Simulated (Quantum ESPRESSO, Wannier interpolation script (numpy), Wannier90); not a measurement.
# Spin Hall response of 1T TiSSe monolayer, part 2 of 2

Wanted: a Wannier model of 1T TiSSe monolayer with spin–orbit coupling and its spin Hall conductivity.

Quantum ESPRESSO and Wannier90; PBE, plane waves, spinors with spin–orbit coupling; Wannier interpolation.

So far. Step 3 (Relaxation): Over 4 geometries the lattice constant goes from 3.458 to 3.458 Å and the thickness between the outer atoms from 2.99 to 2.98 Å; the total force ends at 0.0084 eV/Å. Step 4 (SCF on spinors): The run, held to time reversal, converged; its Fermi energy lies at -0.12 eV on this program's zero.

**8. Wannier90**

Level of this step: PBE plane-wave DFT on spinors with spin-orbit coupling, PseudoDojo norm-conserving fully relativistic potentials; Wannier functions (Wannier90).

The subspace is chosen for smoothness across the zone with the frozen states kept; with no localisation steps the functions are the projections of the trial orbitals on that subspace.

Contents of w.win:

```
num_wann = 28
num_bands = 94
exclude_bands = 1-18
dis_win_max = 21.14
dis_froz_max = 2.88
dis_num_iter = 40
dis_conv_tol = 1e-7
dis_mix_ratio = 0.8
num_iter = 0
conv_tol = 1e-6
conv_window = 4
num_print_cycles = 50
guiding_centres = true
spinors = true
spn_formatted = true
write_u_matrices = true
begin projections
f=-0.000000,-0.000000,0.505915:s;d
f=0.333333,0.666667,0.589474:s;p
f=0.666667,0.333333,0.404612:s;p
end projections
begin unit_cell_cart
ang
 3.45807960 0.00000000 0.00000000
 -1.72903980 2.99478478 0.00000000
 0.00000000 0.00000000 16.14000000
end unit_cell_cart
begin atoms_frac
Ti -0.00000000 -0.00000000 0.50591456
S 0.33333333 0.66666667 0.58947384
Se 0.66666667 0.33333333 0.40461160
end atoms_frac
mp_grid = 5 5 1
begin kpoints
 0.0000000000 0.0000000000 0.0000000000
 0.0000000000 0.2000000000 0.0000000000
 0.0000000000 0.4000000000 0.0000000000
 ... (the rest of the uniform mesh)
end kpoints
```

Command:

```sh
$ OMP_NUM_THREADS=1 mpirun -n 4 wannier90.x w > wannier90.out
```

Output:

```text
[excerpt: banners, tables of k-points and intermediate centres left out]
                                    SYSTEM
                                    ------
                              Lattice Vectors (Ang)
                    a_1     3.458080   0.000000   0.000000
                    a_2    -1.729040   2.994785   0.000000
                    a_3     0.000000   0.000000  16.140000
                   Unit Cell Volume:     167.14914  (Ang^3)
                        Reciprocal-Space Vectors (Ang^-1)
                    b_1     1.816958   1.049021  -0.000000
                    b_2     0.000000   2.098042   0.000000
                    b_3     0.000000  -0.000000   0.389293
 *----------------------------------------------------------------------------*
 |   Site       Fractional Coordinate          Cartesian Coordinate (Ang)     |
 +----------------------------------------------------------------------------+
 | ti   1   0.00000   0.00000   0.50591   |    0.00000   0.00000   8.16546    |
 | s    1   0.33333   0.66667   0.58947   |   -0.00000   1.99652   9.51411    |
 | se   1   0.66667   0.33333   0.40461   |    1.72904   0.99826   6.53043    |
 *----------------------------------------------------------------------------*
                                ------------
[... cut ...]
  WF centre and spread   10  (  0.000000, -0.019392,  8.177449 )     1.04503455
  WF centre and spread   11  (  0.000000,  0.019402,  8.177449 )     1.04503509
  WF centre and spread   12  (  0.000000,  0.019402,  8.177449 )     1.04503509
  WF centre and spread   13  ( -0.000017,  1.996533,  9.484002 )     1.15688164
  WF centre and spread   14  ( -0.000017,  1.996533,  9.484002 )     1.15688164
  WF centre and spread   15  ( -0.000000,  1.996523,  9.493231 )     1.66186339
  WF centre and spread   16  ( -0.000000,  1.996523,  9.493231 )     1.66186339
  WF centre and spread   17  (  0.000016,  2.034494,  9.435660 )     1.70689079
  WF centre and spread   18  (  0.000016,  2.034494,  9.435660 )     1.70689079
  WF centre and spread   19  ( -0.000000,  1.957140,  9.435660 )     1.70692242
  WF centre and spread   20  ( -0.000000,  1.957140,  9.435660 )     1.70692242
  WF centre and spread   21  (  1.729055,  0.998253,  6.536111 )     1.03938161
  WF centre and spread   22  (  1.729055,  0.998253,  6.536111 )     1.03938161
  WF centre and spread   23  (  1.729039,  0.998262,  6.560845 )     1.76731860
  WF centre and spread   24  (  1.729039,  0.998262,  6.560845 )     1.76731860
  WF centre and spread   25  (  1.729025,  1.075693,  6.508084 )     1.60313543
  WF centre and spread   26  (  1.729025,  1.075693,  6.508084 )     1.60313543
  WF centre and spread   27  (  1.729040,  0.918486,  6.508086 )     1.60324922
  WF centre and spread   28  (  1.729040,  0.918486,  6.508086 )     1.60324922
  Sum of centres and spreads ( 13.832290, 23.950995,224.008135 )    39.56199149
         Spreads (Ang^2)       Omega I      =    28.535947659
        ================       Omega D      =     0.047496773
                               Omega OD     =    10.978547067
    Final Spread (Ang^2)       Omega Total  =    39.561991500
 Writing checkpoint file w.chk... done
 *---------------------------------------------------------------------------*
 |                               PLOTTING                                    |
 *---------------------------------------------------------------------------*
 *===========================================================================*
 *===========================================================================*
 All done: wannier90 exiting
```

Wannier90's subspace iteration was stopped at its cap, which is common practice; the check of the interpolation is the first test of the model.

This step gave:

| Property | Result |
| --- | --- |
| gauge-invariant spread | 28.54 Å² |
| diagonal spread | 0.04750 Å² |
| off-diagonal spread | 10.98 Å² |
| total spread | 39.56 Å² |

**9. Check of the interpolation**

Before any sum the model is held against the path.

Contents of w.win:

```
(the same file with)
geninterp = true
```

Command:

```sh
$ OMP_NUM_THREADS=1 postw90.x w > geninterp.out
```

Output:

```text
[excerpt: banners, tables of k-points and intermediate centres left out]
                                    SYSTEM
                                    ------
                              Lattice Vectors (Ang)
                    a_1     3.458080   0.000000   0.000000
                    a_2    -1.729040   2.994785   0.000000
                    a_3     0.000000   0.000000  16.140000
                   Unit Cell Volume:     167.14914  (Ang^3)
                        Reciprocal-Space Vectors (Ang^-1)
                    b_1     1.816958   1.049021  -0.000000
                    b_2     0.000000   2.098042   0.000000
                    b_3     0.000000  -0.000000   0.389293
 *----------------------------------------------------------------------------*
 |   Site       Fractional Coordinate          Cartesian Coordinate (Ang)     |
 +----------------------------------------------------------------------------+
 | ti   1   0.00000   0.00000   0.50591   |    0.00000   0.00000   8.16546    |
 | s    1   0.33333   0.66667   0.58947   |   -0.00000   1.99652   9.51411    |
 | se   1   0.66667   0.33333   0.40461   |    1.72904   0.99826   6.53043    |
 *----------------------------------------------------------------------------*
 *-------------------------------- POSTW90 -----------------------------------*
 |  Number of Wannier Functions               :                28             |
 |  Number of electrons per state             :                 1             |
 |  Scissor shift applied to conduction bands :             0.000             |
 |  Number of valence bands                   :       not defined             |
 |  Fermi energy (eV)                         :             0.000             |
 |  Output verbosity (1=low, 5=high)          :                 1             |
[... cut ...]
 *----------------------------------------------------------------------------*
 *----------------------------------------------------------------------------*
 *------------------------Generic Band Interpolation--------------------------*
 |  Compute Properties at given k-points      :                 T             |
 |  Calculate band gradients                  :                 F             |
 |  Write data into a single file             :                 T             |
 *----------------------------------------------------------------------------*
 *---------------------------------- K-MESH ----------------------------------*
 +----------------------------------------------------------------------------+
 |                    Distance to Nearest-Neighbour Shells                    |
 |                    ------------------------------------                    |
 |          Shell             Distance (Ang^-1)          Multiplicity         |
 |          -----             -----------------          ------------         |
 +----------------------------------------------------------------------------+
 | The b-vectors are chosen automatically                                     |
 | The following shells are used:                       1,  2                 |
 +----------------------------------------------------------------------------+
 |                        Shell   # Nearest-Neighbours                        |
 |                        -----   --------------------                        |
 |                          1               2                                 |
 |                          2               6                                 |
 +----------------------------------------------------------------------------+
 | Completeness relation is fully satisfied [Eq. (B1), PRB 56, 12847 (1997)]  |
 +----------------------------------------------------------------------------+
 |                  b_k Vectors (Ang^-1) and Weights (Ang^2)                  |
 |                  ----------------------------------------                  |
 |            No.         b_k(x)      b_k(y)      b_k(z)        w_b           |
 |            ---        --------------------------------     --------        |
 +----------------------------------------------------------------------------+
 |                           b_k Directions (Ang^-1)                          |
 |                           -----------------------                          |
 |            No.           x           y           z                         |
 |            ---        --------------------------------                     |
 +----------------------------------------------------------------------------+
 Reading restart information from file w.chk :
 written on   at 00:43:37 ... done
 *---------------------------------------------------------------------------*
 |                      Generic Band Interpolation routines                  |
 *---------------------------------------------------------------------------*
 |                                All done.                                  |
 *---------------------------------------------------------------------------*
 *===========================================================================*
 *===========================================================================*
 All done: postw90 exiting
```

Wannier model against the run's bands. Electronic bands along the path, in eV, zero at the Fermi level; # counts the bands kept:

| point | #9 | #10 | #11 | #12 | #13 | #14 | #15 | #16 |
| --- | --- | --- | --- | --- | --- | --- | --- | --- |
| Γ | 0.26 | 0.26 | 0.43 | 0.43 | 0.44 | 0.44 | 0.49 | 0.49 |
| halfway | -1.30 | -1.18 | -0.91 | -0.89 | 0.32 | 0.33 | 1.43 | 1.44 |
| M | -2.01 | -2.01 | -1.09 | -1.09 | 0.01 | 0.01 | 1.41 | 1.41 |
| halfway | -2.28 | -2.24 | -2.08 | -1.98 | 0.67 | 0.69 | 1.46 | 1.48 |
| K | -2.52 | -2.48 | -2.32 | -2.32 | 1.12 | 1.12 | 1.39 | 1.43 |
| halfway | -1.75 | -1.73 | -1.22 | -1.13 | 0.68 | 0.69 | 1.18 | 1.24 |
| Γ | 0.26 | 0.26 | 0.43 | 0.43 | 0.44 | 0.44 | 0.49 | 0.49 |

The same for DFT:

| point | #9 | #10 | #11 | #12 | #13 | #14 | #15 | #16 |
| --- | --- | --- | --- | --- | --- | --- | --- | --- |
| Γ | 0.26 | 0.26 | 0.43 | 0.43 | 0.44 | 0.44 | 0.49 | 0.49 |
| M | -2.01 | -2.01 | -1.12 | -1.12 | 0.01 | 0.01 | 1.42 | 1.42 |
| K | -2.50 | -2.46 | -2.32 | -2.32 | 1.12 | 1.13 | 1.38 | 1.41 |
| Γ | 0.26 | 0.26 | 0.43 | 0.43 | 0.44 | 0.44 | 0.49 | 0.49 |

This step gave:

```yaml
miss_along_the_path_near_the_fermi_energy_r_m_s: 0.008 eV
miss_along_the_path_near_the_fermi_energy_largest: 0.0356 eV
```

**10. Interpolation on dense meshes**

Now the model is summed over the zone. Several meshes show the convergence; the finer ones use the symmetry of the state to skip equivalent points.

A script takes Wannier90's subspace and gauge as they are, with no iterations of its own, and reads the exact spin matrices. Pairs of states closer than 0.02 eV are damped in the spin and orbital sums (the key broadening serves the optics alone). Meshes are rounded to multiples of the Wannier mesh, and the results are averaged over the point group, which imposes its zeros and equalities. The cell holds 16.1 Å along the normal, vacuum included. Logs give S/cm of that cell; tables and results give the sheet's conductance, and components with a current or field along the normal have no meaning.

Contents of berry.in:

```
seed = w
model = wannier90
reduce_mesh = true
fermi_energy = -0.12398
temperature = 100
threads = 4
electrons = 16
meshes = 55 55 1  115 115 1  175 175 1
outer_window = -14.03 21.14
frozen_window = -14.03 2.88
broadening = 0.05
plane = -0.5 -0.5 -0.0  1 0 0  0 1 0
plane_points = 61
node_window = 0.2
node_mesh = 14
```

Command:

```sh
$ python berry.py berry.in
```

Output:

```text
Wannier interpolation of Berry-phase quantities

 bands 94, functions 28, k-points 25 (5 5 1), neighbours 8
 states in the outer window: 80 to 92; frozen: 22 to 24
 subspace: Omega_I = 28.5359 A^2 [...]; least singular value of the projections 2.21e-01; [...]; share on the trial orbitals 0.9411
 total spread 39.5620 A^2
   n      centre (A)                     spread (A^2)
   1    0.0000    0.0000    7.2242     2.3144
   2    0.0000    0.0000    7.2242     2.3144
   3    0.0000    0.0000    8.1689     1.0905
   4    0.0000    0.0000    8.1689     1.0905
   5    0.0000   -0.0087    8.1472     1.0202
   6    0.0000   -0.0087    8.1472     1.0202
[...]
sums are averaged over 12 operations of the point group (6 with time reversal)
 Fermi level of the model for 16 electrons at 100 K: -0.0826 eV (+41 meV from the typed one)
 model ready after 1 s

 anomalous Hall conductivity at the Fermi level (S/cm)
   mesh            T = 0: yz          zx          xy    |  T: yz          zx          xy       seconds   points summed
   55   55    1          0.0         0.0         0.0  |         0.0         0.0         0.0       1.0      3025
  115  115    1          0.0         0.0         0.0  |         0.0         0.0         0.0       0.5      1400
  175  175    1          0.0         0.0         0.0  |         0.0         0.0         0.0       1.0      3000
 mesh 55 55 1: spin Hall z:xy x:yz y:zx      56.7       0.8       1.1; orbital    -239.2     -28.6    -404.7; Nernst   0.000   0.000   0.000
 mesh 115 115 1: spin Hall z:xy x:yz y:zx      44.9       0.7       1.2; orbital    -239.7     -28.5    -403.0; Nernst   0.000   0.000   0.000
 mesh 175 175 1: spin Hall z:xy x:yz y:zx      43.4       0.7       1.2; orbital    -240.6     -28.5    -401.1; Nernst   0.000   0.000   0.000
 largest part removed by the averaging on the shifted mesh 55 55 1 (noise of model and mesh): ahc 1, shc 12, ohc 8

 at the Fermi level, T = 100 K: states below 16.000, density of states 1.213 /eV a cell
[...]
plasma energies xx yy zz (eV):    1.380    1.380    0.000
[...]
spin Hall conductivity ((hbar/e) S/cm); rows current, columns field
   x         1.6        0.0        0.0
             0.0       -1.6        0.7
             0.0       -1.2        0.0
   y         0.0       -1.6       -0.7
            -1.6        0.0        0.0
             1.2        0.0        0.0
   z         0.0       43.4        0.0
           -43.4        0.0        0.0
             0.0        0.0        0.0
 orbital (atom-centred) Hall conductivity ((hbar/e) S/cm); rows current, columns field
   x      -233.2        0.0        0.0
             0.0      233.2      -28.5
             0.0      401.1        0.0
   y         0.0      233.2       28.5
           233.2        0.0        0.0
          -401.1        0.0        0.0
   z         0.0     -240.6        0.0
           240.6        0.0        0.0
             0.0        0.0        0.0
 Berry curvature dipole D_ab:   0.0000   0.0013   0.0000  -0.0013   0.0000   0.0000   0.0000   0.0000   0.0000

[...]
curvature map on 61 x 61 points: largest |Omega| x y z (A^2)        1.8        1.7       57.4

 touching points of neighbouring bands within 0.2 eV: 3 found (0 s; the search isn't exhaustive)
    k (fractional)              lower band  E-EF (eV)  Chern number
   0.0000   0.5000   0.0000       17      -0.032 line or unresolved
   0.5000   0.0000   0.0000       17      -0.032 line or unresolved
   0.5000  -0.5000   0.0000       17      -0.032 line or unresolved

 done after 5 s
```

The job ended after 5.3 s (4 threads; peak memory 0.2 GiB; 13 s of CPU time).

Counting electrons on the dense mesh moves the Fermi energy by +41 meV from the typed one; the mesh and smearing of the self-consistent run and the miss of the model all enter. All sums of the script use the moved value.

The model follows the run's bands within 1.5 eV of the Fermi energy to 8 meV r.m.s. and 36 meV at worst, inside the 50 and 400 meV that were set as limits.

On the meshes from coarse to fine the spin Hall component z:xy at 100 K reads 0.236, 0.187 and 0.181 (hbar/e) e²/h. The last step changes it by about 3 %.

T = 100 K, mesh [175, 175, 1]. Table of spin Hall conductivity, z:xy by shift of the Fermi energy, zero at the neutral filling:

shift of the Fermi energy (eV), spin Hall conductivity, z:xy ((hbar/e) e²/h) and a bar from the least value:
```
    -1.50      -0.49 #
    -1.40      -0.29 #####
    -1.30      -0.55 
    -1.20       0.09 ############
    -1.10       0.37 #################
    -1.00       0.40 ##################
    -0.90       0.38 #################
    -0.80       0.35 #################
    -0.65       0.30 ################
    -0.55       0.28 ###############
    -0.45       0.26 ###############
    -0.35       0.26 ###############
    -0.25       0.26 ###############
    -0.15       0.24 ###############
    -0.05       0.19 ##############
     0.00       0.18 ##############
     0.05       0.17 #############
     0.15       0.02 ###########
     0.25      -0.27 #####
     0.35      -0.41 ##
     0.45      -0.45 ##
     0.55       0.63 ######################
     0.65       1.06 ##############################
     0.80       0.43 ##################
     0.90       0.23 ###############
     1.00       0.06 ###########
     1.10      -0.14 ########
     1.20      -0.14 ########
     1.30       0.13 #############
     1.40      -0.28 #####
     1.50      -0.05 #########
```

Sign(Ω) log10(1 + |Ω|/Å²), Ω along z of the filled states over k along [1.0, 0.0, 0.0] and k along [0.0, 1.0, 0.0].

Ten even steps from '0' (-0.48) to '9' (0.48), each cell a mean:
```
479877777777895401233333332102
027987778777897201233333333320
101599888888897101234444444332
321038999999997201233444444433
321102699999997201122334444433
221100148999997200112233444433
221100003799997200001123344433
321100000169997200000112233333
221100000004897200000011222222
000000000000357300000000000000
321111111112416242111111111123
678888888888757385788888888876
999999999999996246999999999999
777777889999997201599999998877
666667788999997200038999998876
665556678899997200002699998877
665555667788997200000158998877
665555566778897200000003798876
665555555667897200000000169876
766555555567898201111111004898
976666666667897201222122210279
798766666667895401222222221025
```
Columns: k along [1.0, 0.0, 0.0] from -0.5 to 0.5; rows upwards: k along [0.0, 1.0, 0.0] from -0.5 to 0.5.

**11. By hand**

The log gives 43.4 (ħ/e) × S/cm for a cell 16.14 Å high. A sheet's conductance is that value times the height: 43.4 S/cm × 16.14×10⁻⁸ cm = 0.700×10⁻⁵ S. One quantum is e²/h = 3.874×10⁻⁵ S, so the sheet carries 0.181 (ħ/e) × e²/h, whatever the vacuum.

**12. Summary of results**

```
spin Hall conductivity z:xy (spin:current,field) at 100 K : 0.181 (hbar/e) e²/h
Wannier functions                                         : 28, miss along the path 8 meV r.m.s. near the Fermi energy
```

In words: The spin Hall conductivity z:xy is 0.181 (hbar/e) e²/h. The curvature on the map reaches about 57 Å². Only the intrinsic part is computed; wherever there are carriers, scattering adds side-jump and skew parts of either sign.

[Logs and program files are shortened in this print: banners, set-up blocks, solver, clock and traceback lines can be left out without a mark of their own.]

[Logs are printed without paths, hosts, clocks, repeated set-up lines and the standing remarks that a program may print on its own settings, such as how far it seeks lower states.]

[Hosts, paths, dates, database ids (printed as entryN), source tags and the programs' standing remarks are cut or masked in the printed files.]

[Where a cell is said to come from a database of computed structures, the database is the Materials Project.]

[Lattice constants of own cells that a recipe calls measured were typed without a cited source.]

[This study's Quantum ESPRESSO runs used version 7.5.]
